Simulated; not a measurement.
# Nb2COS MXene bilayer (like faces together) in a perpendicular field

What dipole does a perpendicular field induce in the Nb2COS MXene bilayer (like faces together)? A positive field points along +c.

Main program and level: unnamed code; plane-wave DFT, PBE-D3(BJ), built-in PAW, in the first sound run; inputs show where later runs differ.

Report form: the programs' logs are mostly left out.

### Step 1. The starting structure

The cell holds 10 atoms: 2 S, 4 Nb, 2 C and 2 O. Cell: a = 3.151 Å, b = 3.151 Å, c = 58.217 Å, α = 90.0°, β = 90.0°, γ = 120.0°. Regions: layer 1: Nb2COS MXene, 5 atoms (1 S, 2 Nb, 1 C and 1 O); layer 2: Nb2COS MXene, 5 atoms (1 S, 2 Nb, 1 C and 1 O). Vacuum lies along c.

### Step 2. Relaxing the slab

The starting cell is a guess, so the in-plane lattice and the atoms are relaxed first, with the slab cut off from its images along the normal.

Input file input.yaml:

```yaml
crystal:
  lattice:
    - [3.150576, 0.0, 0.0]
    - [-1.575288, 2.7284788526, 0.0]
    - [0.0, 0.0, 58.2173905194]
  atoms:
    - { symbol: S, position: [0.3333333333, 0.6666666667, 0.3830470552] }
    - { symbol: Nb, position: [0.6666666667, 0.3333333333, 0.4131532237] }
    - { symbol: C, position: [0.0, 0.0, 0.4345065228] }
    - { symbol: Nb, position: [0.3333333333, 0.6666666667, 0.4558598218] }
    - { symbol: O, position: [0.6666666667, 0.3333333333, 0.4750933529] }
    - { symbol: S, position: [0.6666666667, 0.3333333333, 0.6169529448] }
    - { symbol: Nb, position: [0.0, 0.0, 0.5868467763] }
    - { symbol: C, position: [0.3333333333, 0.6666666667, 0.5654934772] }
    - { symbol: Nb, position: [0.6666666667, 0.3333333333, 0.5441401782] }
    - { symbol: O, position: [0.0, 0.0, 0.5249066471] }
  periodic: [true, true, false]
kpoints:
  mp_grid: { grid: [12, 12, 1] }
hamiltonian:
  xc: pbe
  dispersion: d3bj
scf:
  occupations: { method: fermi_dirac, width: 0.05 }
  convergence: { dr2_threshold: 1.0e-09 }
relax:
  f_tol: 0.004
  max_steps: 90
  cell: {}
output:
  write_potential: true
  write_density: true
  volumetric_format: npy
```

The run is started by

```console
$ dft run input.yaml --threads 4 --pin off --max-ram 6144MiB --backend cpu --events-out ev --progress --plain --runs-dir out
```

Elapsed: 1.7 min, on 4 threads of Intel Xeon Platinum 8488C (Sapphire Rapids), shared host; peak memory 1.2 GiB; 6.6 min of CPU time.

Step by step:

```
step  energy less that of the first step (eV)  largest force component (eV/Å)  volume (Å³)
   1                                   0.0000                          0.9340       500.45
   2                                  -0.0843                          0.4016       514.23
   3                                  -0.1909                          0.0620       507.37
   4                                  -0.2193                          0.1941       506.60
   5                                  -0.2238                          0.0280       508.54
   6                                  -0.2239                          0.0085       508.54
   7                                  -0.2239                          0.0019       508.58
  8*                                  -0.2278                          0.0019       508.58
   9                                  -0.2278                          0.0019       508.73
 10*                                  -0.2278                          0.0019       508.73
```

Relaxation steps marked * repeat the geometry before them on a plane-wave basis chosen anew for their cell, so energy and pressure can jump there.

Forces are held to the 6 operations that the run works with; a distortion that breaks them can't arise in this run.

```
cell as run  before  after  change
      a (Å)   3.151  3.177  +0.8 %
      b (Å)   3.151  3.177  +0.8 %
```

The atoms that moved most (Å, along periodic axes as changes of fractional coordinates times the final cell, across vacuum about the mean position):

```
atom     dx     dy      dz  length
  S6  0.000  0.000  -0.486   0.486
  S1  0.000  0.000   0.485   0.485
 Nb2  0.000  0.000   0.398   0.398
 Nb7  0.000  0.000  -0.398   0.398
  C8  0.000  0.000  -0.385   0.385
  C3  0.000  0.000   0.383   0.383
 Nb9  0.000  0.000  -0.374   0.374
 Nb4  0.000  0.000   0.368   0.368
```

Numbers from this step:

| Item | Value |
| --- | --- |
| energy at zero smearing | -21661.0980 eV |

The lattice constant a goes from 3.151 to 3.177 Å.

### Step 3. Single point, field 0

A sawtooth potential applies the field, turning back in the middle of the vacuum. With the dipole correction the typed value is the field outside the slab. The induced dipole is small, so the SCF threshold is tight.

The cell differs from the one that the last finished run ended in (c 58.217 → 30.647 Å).

Input file input.yaml:

```yaml
crystal:
  lattice:
    - [3.176509723, 0.0, 0.0]
    - [-1.5882548615, 2.7509381154, 0.0]
    - [0.0, 0.0, 30.6469198001]
  atoms:
    - { symbol: S, position: [0.3333333333, 0.6666666667, 0.293667359] }
    - { symbol: Nb, position: [0.6666666667, 0.3333333333, 0.3480284419] }
    - { symbol: C, position: [0.0, 0.0, 0.3880797338] }
    - { symbol: Nb, position: [0.3333333333, 0.6666666667, 0.4281554842] }
    - { symbol: O, position: [0.6666666667, 0.3333333333, 0.4622200535] }
    - { symbol: S, position: [0.6666666667, 0.3333333333, 0.706332641] }
    - { symbol: Nb, position: [0.0, 0.0, 0.6519959876] }
    - { symbol: C, position: [0.3333333333, 0.6666666667, 0.6118635792] }
    - { symbol: Nb, position: [0.6666666667, 0.3333333333, 0.5716672874] }
    - { symbol: O, position: [0.0, 0.0, 0.5380855822] }
kpoints:
  mp_grid: { grid: [18, 18, 1] }
  band_path:
    path: [[0, 0, 0], [0.5, 0, 0], [0.33333333, 0.33333333, 0], [0, 0, 0]]
    npoints: 16
hamiltonian:
  xc: pbe
  dispersion: d3bj
scf:
  occupations: { method: fermi_dirac, width: 0.02585 }
  convergence: { dr2_threshold: 1.0e-10 }
efield:
  axis: 3
  dipole_correction: true
  ramp_position: 0.97
  ramp_width: 0.06
  amplitude: 0
output:
  dos: { projected: true, e_range: [-6, 5] }
  bader: true
  write_potential: true
  write_density: true
  volumetric_format: npy
  elf: true
```

Elapsed: 31 s, on 4 threads; peak memory 1 GiB; 2 min of CPU time.

This step gave:

```
energy at zero smearing   : -21661.1103 eV
work function, upper face : 5.489 eV
dipole along the normal   : 1.59e-4 e·Å
```

Running mean over a fixed 2.7 Å (it still follows the layers) of the planar mean; the ramp of the sawtooth is left out. Electron's electrostatic potential energy less the Fermi level against z:

```
z (Å)  electron's electrostatic potential energy less the Fermi level (eV)
  3.5                                                                 5.49
  4.0                                                                 5.49
  4.5                                                                 5.49
  5.0                                                                 5.49
  5.5                                                                 5.49
  6.0                                                                 5.46
  6.5                                                                 5.34
  7.0                                                                 4.72
  7.5                                                                 2.81
  8.0                                                                0.356
  8.5                                                                -1.81
  9.0                                                                -4.82
  9.5                                                                -9.08
 10.0                                                                -11.4
 10.5                                                                -11.8
 11.0                                                                -12.3
 11.5                                                                -13.4
 12.0                                                                -13.9
 12.5                                                                -13.4
 13.0                                                                -13.1
 13.5                                                                -11.4
 14.0                                                                -8.55
 14.5                                                                -4.36
 15.0                                                                -1.33
 15.5                                                                -1.01
 16.0                                                                -3.25
 16.5                                                                -7.49
 17.0                                                                -10.7
 17.5                                                                -12.8
 18.0                                                                -13.4
 18.5                                                                -13.8
 19.0                                                                -13.7
 19.5                                                                -12.6
 20.0                                                                -12.0
 20.5                                                                -11.6
 21.0                                                                -10.1
 21.5                                                                -6.06
 22.0                                                                -2.50
 22.5                                                               -0.333
 23.0                                                                 2.10
 23.5                                                                 4.29
 24.0                                                                 5.24
 24.5                                                                 5.44
 25.0                                                                 5.48
 25.5                                                                 5.49
 26.0                                                                 5.49
 26.5                                                                 5.49
 27.0                                                                 5.49
 27.5                                                                 5.49
```

The density of states has structure finer than the step of the table below, so its rows give means over 0.25 eV, whole bins alone (the curve runs from -6 to 1.99 eV). Peaks (eV: height): -5.830: 15.0, -5.590: 19.2, -4.730: 14.7, -4.510: 17.6, -4.020: 15.8, -3.740: 16.5, -2.390: 14.2.

Table of density of states by energy, zero at the Fermi level; means over each step:

```
energy (eV)  density of states (states/eV a cell)
      -5.75                                  10.9
      -5.50                                  9.10
      -5.25                                  8.87
      -5.00                                  6.07
      -4.75                                  9.20
      -4.50                                  11.6
      -4.25                                  7.88
      -4.00                                  7.68
      -3.75                                  12.0
      -3.50                                  9.34
      -3.25                                  3.31
      -3.00                                  2.99
      -2.75                                  3.94
      -2.50                                  8.02
      -2.25                                  4.96
      -2.00                                  4.08
      -1.75                                  3.68
      -1.50                                  3.02
      -1.25                                  3.06
      -1.00                                  3.07
      -0.75                                  3.59
      -0.50                                  2.88
      -0.25                                  1.57
       0.00                                  3.17
       0.25                                  3.45
       0.50                                  2.67
       0.75                                  3.02
       1.00                                  3.18
       1.25                                  7.52
       1.50                                  8.33
       1.75                                  8.07
```

Projected DOS per atom over height of the atomic layer and energy from the Fermi level. Layers: S Nb C Nb O O Nb C Nb S from below.

Ten even steps from '_' (0.10 states/eV) to '@' (2.24 states/eV), each cell a mean:
```
__--__##____##__--__
__**__@@____@@__**__
__::__==____==__::__
__..__::____::__..__
__..__::____::__..__
....__::____::__..__
______..____..______
__::__..____..__::__
....__..____..__....
::..____________..::
--..____________..--
++..____________..++
##....__....__....##
::________________::
::..____..::__....::
++**==..**++..==**++
::----..==++..----::
====++::++--::==--==
====--::====--======
::::::::====::....::
__..--==****==--..__
....::==****==::....
```
Columns: height of the atomic layer (Å) from 9 to 21.6 (not evenly spaced); rows upwards: energy from the Fermi level (eV) from -5.96 to 1.96.

Electronic bands along the path, in eV, zero at the Fermi level:

```
  point  band 39  band 40  band 41  band 42  band 43  band 44  band 45  band 46
      Γ    -0.73    -0.73    -0.41    -0.41    -0.39    -0.39    -0.18    -0.05
halfway    -1.64    -1.63    -1.39    -1.34     0.72     0.75     1.16     1.22
      M    -1.81    -1.72    -1.51    -1.49     1.15     1.22     1.95     1.96
halfway    -2.61    -2.60    -0.54    -0.51     1.39     1.40     1.48     1.51
      K    -3.31    -3.31     0.53     0.53     0.74     0.76     1.42     1.44
halfway    -2.08    -2.07    -0.44    -0.42    -0.07    -0.05     1.67     1.76
      Γ    -0.73    -0.73    -0.41    -0.41    -0.39    -0.39    -0.18    -0.05
```

Electrostatic potential energy in the ca plane at fractional y = 0.333, with atoms of Nb and O and S within 0.2 Å of it. With pseudopotentials it is smooth inside the atoms' cores, unlike the true potential.

Ten even steps from '0' (-47 eV) to '9' (10 eV), each cell a mean:
```
88877999998632368888888755799999999999999999
88622599997200037898887322489999999999999999
98500389987100017899986233379999999999999999
88732699997300037898887322489999999999999999
77888999998743478888788766899999999999999999
66689999999887888876678899999999999999999999
55678999999988888875568999999999999999999999
66789999999877788876678889999999999999999999
```
Columns run along c (16.0 Å, from fractional 0.42 to 0.94 of the cell; values clipped at the 3rd and 97th percentile), rows up along a (3.2 Å). Atoms in or near the plane, at fractional coordinates: O at (0.46, 0.67), S at (0.71, 0.67), Nb at (0.57, 0.67).

Valence density in the ca plane at fractional y = 0.333, with atoms of Nb and O and S within 0.2 Å of it. It is the smooth field of the valence electrons, not physical close to the nuclei.

Ten steps, logarithmic in the rise over the least value, from '0' (0.0 e/Å³) to '9' (6.9 e/Å³), each cell a mean:
```
33455421123467643333334555431000000000000000
24689742113689864322335655542000000000000000
24799852113799974222235544642100000000000000
23688741113689864322335655542000000000000000
33455421123466644333334555421000000000000000
45432111133333344444443333210000000000000000
55432101234433344445543222110000000000000000
44433211123433344444443333210000000000000000
```
Columns run along c (16.0 Å, from fractional 0.42 to 0.94 of the cell), rows up along a (3.2 Å). Atoms in or near the plane, at fractional coordinates: O at (0.46, 0.67), S at (0.71, 0.67), Nb at (0.57, 0.67).

ELF in the ca plane at fractional y = 0.333, with atoms of Nb and O and S within 0.2 Å of it. It is the smooth field of the valence electrons, not physical close to the nuclei.

Ten even steps from '0' (0.00) to '9' (0.83), each cell a mean:
```
00000013566336752442115897300223675244212379
00000000122278785222159899710027878522223697
00000000011286387221269569820038638612224785
00000001232268885222148999710027888423223698
00000124666435642442114787201222554344211379
00001357899742235753232121003663113675233235
00001478999853357863342100004775224785344212
00000257898732225753221232003553112575223236
```
Columns run along c (16.0 Å, from fractional 0.18 to 0.71 of the cell), rows up along a (3.2 Å). Atoms in or near the plane, at fractional coordinates: Nb at (0.35, 0.67), O at (0.46, 0.67), Nb at (0.57, 0.67).

The work function of the upper face is 5.49 eV.

### Step 4. Atoms held, field 0.05 V/Å

Changes to input.yaml since step 3:

```diff
@@ -32,6 +32,4 @@
   ramp_width: 0.06
-  amplitude: 0
+  amplitude: 0.05
 output:
-  dos: { projected: true, e_range: [-6, 5] }
-  bader: true
   write_potential: true
@@ -39,2 +37 @@
   volumetric_format: npy
-  elf: true
```

Run time: 19 s. Hardware: 4 threads; peak memory 0.99 GiB.

The dipole is 0.0354 e·Å.

### Step 5. Atoms held, field -0.05 V/Å

Changes to input.yaml since step 4:

```diff
@@ -32,3 +32,3 @@
   ramp_width: 0.06
-  amplitude: 0.05
+  amplitude: -0.05
 output:
```

Elapsed: 19 s, on 4 threads; peak memory 0.99 GiB.

The dipole is -0.0351 e·Å.

### Step 6. Single point, field 0.1 V/Å

Changes to input.yaml since step 5:

```diff
@@ -32,3 +32,3 @@
   ramp_width: 0.06
-  amplitude: -0.05
+  amplitude: 0.1
 output:
```

The job ended after 19 s (4 threads; peak memory 0.96 GiB; 73 s of CPU time).

The dipole is 0.0706 e·Å.

### Step 7. Single point, field 0.2 V/Å

Changes to input.yaml since step 6:

```diff
@@ -32,3 +32,3 @@
   ramp_width: 0.06
-  amplitude: 0.1
+  amplitude: 0.2
 output:
```

Wall time 19 s (4 threads); peak memory 0.99 GiB; 74 s of CPU time.

The dipole is 0.141 e·Å.

### Step 8. Atoms held, field 0.3 V/Å

Changes to input.yaml since step 7:

```diff
@@ -32,4 +32,6 @@
   ramp_width: 0.06
-  amplitude: 0.2
+  amplitude: 0.3
 output:
+  dos: { projected: true, e_range: [-6, 5] }
+  bader: true
   write_potential: true
@@ -37 +39,2 @@
   volumetric_format: npy
+  elf: true
```

It took 34 s on 4 threads; peak memory 1 GiB.

The dipole is 0.212 e·Å.

[end of part 1 of 2]

[Logs are printed without paths, hosts, clocks, repeated set-up lines and the standing remarks that a program may print on its own settings, such as how far it seeks lower states.]

[Hosts, paths, dates, database ids (printed as entryN), source tags and the programs' standing remarks are cut or masked in the printed files.]

[Maps of the electrostatic potential energy from the program leave out the sawtooth potential of an applied field or a dipole correction, so their vacuum need not be flat; planar profiles and work functions include it.]

[The density of states shown here was stored with 400 of the rows of the run's finer table, so its peaks can read low, often by over a quarter, or be missed, and its means over a window can be off by a tenth or more.]
